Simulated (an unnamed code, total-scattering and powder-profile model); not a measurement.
# Reading a pair distribution function

The sample is crystalline FeB2PbC2. Simulated PDF in the usual small-box form: Gaussian pair peaks weighted by bi bj/⟨b⟩² (atomic numbers for X-rays), the baseline −4πρ₀r, resolution damping and a Fourier cut at Qmax. Settings: X-ray weights (bi = Z), Uiso Pb 0.0071, Fe 0.0101, C 0.0139, B 0.0135 Å², Qmax 20 Å⁻¹, Qdamp 0.045 Å⁻¹, Qbroad 0.017 Å⁻¹, δ₂ 0 Å², r up to 20.0 Å.

```text
 1.00  -1.19   1.20  -1.29   1.40  -1.59   1.60  -1.65
 1.80  -1.66   2.00  -2.08   2.20  -2.27   2.40  -2.10
 2.60  -0.94   2.80  12.64   3.00   8.89   3.20  -1.35
 3.40  -2.65   3.60  -2.92   3.80  -2.68   4.00  -1.57
 4.20  -2.51   4.40  -3.97   4.60  -4.17   4.80   2.92
 5.00  10.72   5.20  -0.99   5.40  -4.06   5.60   3.46
 5.80   6.47   6.00  -4.09   6.20  -1.40   6.40   4.26
 6.60  -2.60   6.80  -5.54   7.00  -5.46   7.20  -4.92
 7.40   0.41   7.60  13.44   7.80   0.78   8.00  -0.98
 8.20  -3.04   8.40  -4.09   8.60   4.67   8.80  -2.23
 9.00  -5.39   9.20  -4.76   9.40  -4.09   9.60   2.61
 9.80   4.17  10.00   1.83  10.20   0.49  10.40  12.00
10.60   2.14  10.80  -0.10  11.00   0.40  11.20  -4.70
11.40  -6.00  11.60  -5.36  11.80   2.00  12.00   8.85
12.20  -3.85  12.40   0.84  12.60   8.82  12.80  -0.51
13.00  -5.21  13.20  -1.52  13.40  -3.84  13.60  -0.05
13.80   5.02  14.00   2.42  14.20  -3.60  14.40  -1.52
14.60  -1.79  14.80   0.78  15.00   0.51  15.20   1.76
15.40   0.37  15.60   4.17  15.80  -4.48  16.00   4.40
16.20   1.87  16.40  -2.39  16.60  -2.69  16.80  -6.95
17.00  -3.19  17.20  -0.25  17.40   1.19  17.60   3.94
17.80   3.86  18.00   1.23  18.20  -3.68  18.40  -1.99
18.60  -0.73  18.80  -0.25  19.00  -1.40  19.20  -0.97
19.40  -1.79  19.60  -0.51  19.80   4.75  20.00   8.37
```
(pairs of r in Å and G in Å⁻²)

**Question.** Assign the peaks at low r and give the coordination.

| maximum (Å) | G (Å⁻²) | heaviest pairs near it |
| --- | --- | --- |
| 2.88 | 15.4 | Pb–Pb 2.875 Å, 6 per Pb on average |
| 3.97 | -1.5 | Pb–B 3.976 Å, 12 per Pb on average |

Weights bi bj/⟨b⟩² an atom pair: Pb–Pb 14.32, Pb–Fe 4.54, Pb–C 1.05, Pb–B 0.87, Fe–Fe 1.44, Fe–C 0.33, Fe–B 0.28, C–C 0.08, C–B 0.06, B–B 0.05.

Further pairs under 3.3 Å, not among the heaviest above: C–B 1.662 Å, 3 per C; Fe–C 1.971 Å, 2 per Fe; Fe–B 2.505 Å, 6 per Fe; Pb–B 2.747 Å, 2 per Pb; Fe–Fe 2.875 Å, 6 per Fe; C–C 2.875 Å, 6 per C.

Some elements scatter nearly alike (C and B), so their split among the neighbours comes from the model, not from G(r).

Below the shortest distance G follows −4πρ₀r with ρ₀ = 0.0907 Å⁻³, a slope of -1.139 Å⁻³. The cut at Qmax adds ripples of period 2π/Qmax = 0.31 Å.

The structure:

Space group P-6m2 (no. 187), a = 2.8747 Å, c = 9.2468 Å.

| site | atom | x | y | z |
| --- | --- | --- | --- | --- |
| 1f | Pb | 2/3 | 1/3 | 1/2 |
| 1a | Fe | 0 | 0 | 0 |
| 2g | C | 0 | 0 | 0.2132 |
| 2i | B | 2/3 | 1/3 | 0.2029 |

The structure is made up (other elements in a known structure type) and was relaxed with DFT (PBE) in that symmetry; it need not be stable.

Run time: 58 s on 4 threads of Arm Neoverse V2, shared host (unnamed code, cell relaxation, PBE, spin-polarised, FeB2PbC2, 6 atoms, k-mesh 10×10×4, cutoff 420 eV).

[Logs are printed without paths, hosts, clocks, repeated set-up lines and the standing remarks that a program may print on its own settings, such as how far it seeks lower states.]

[A formula made up here can match a known compound.]
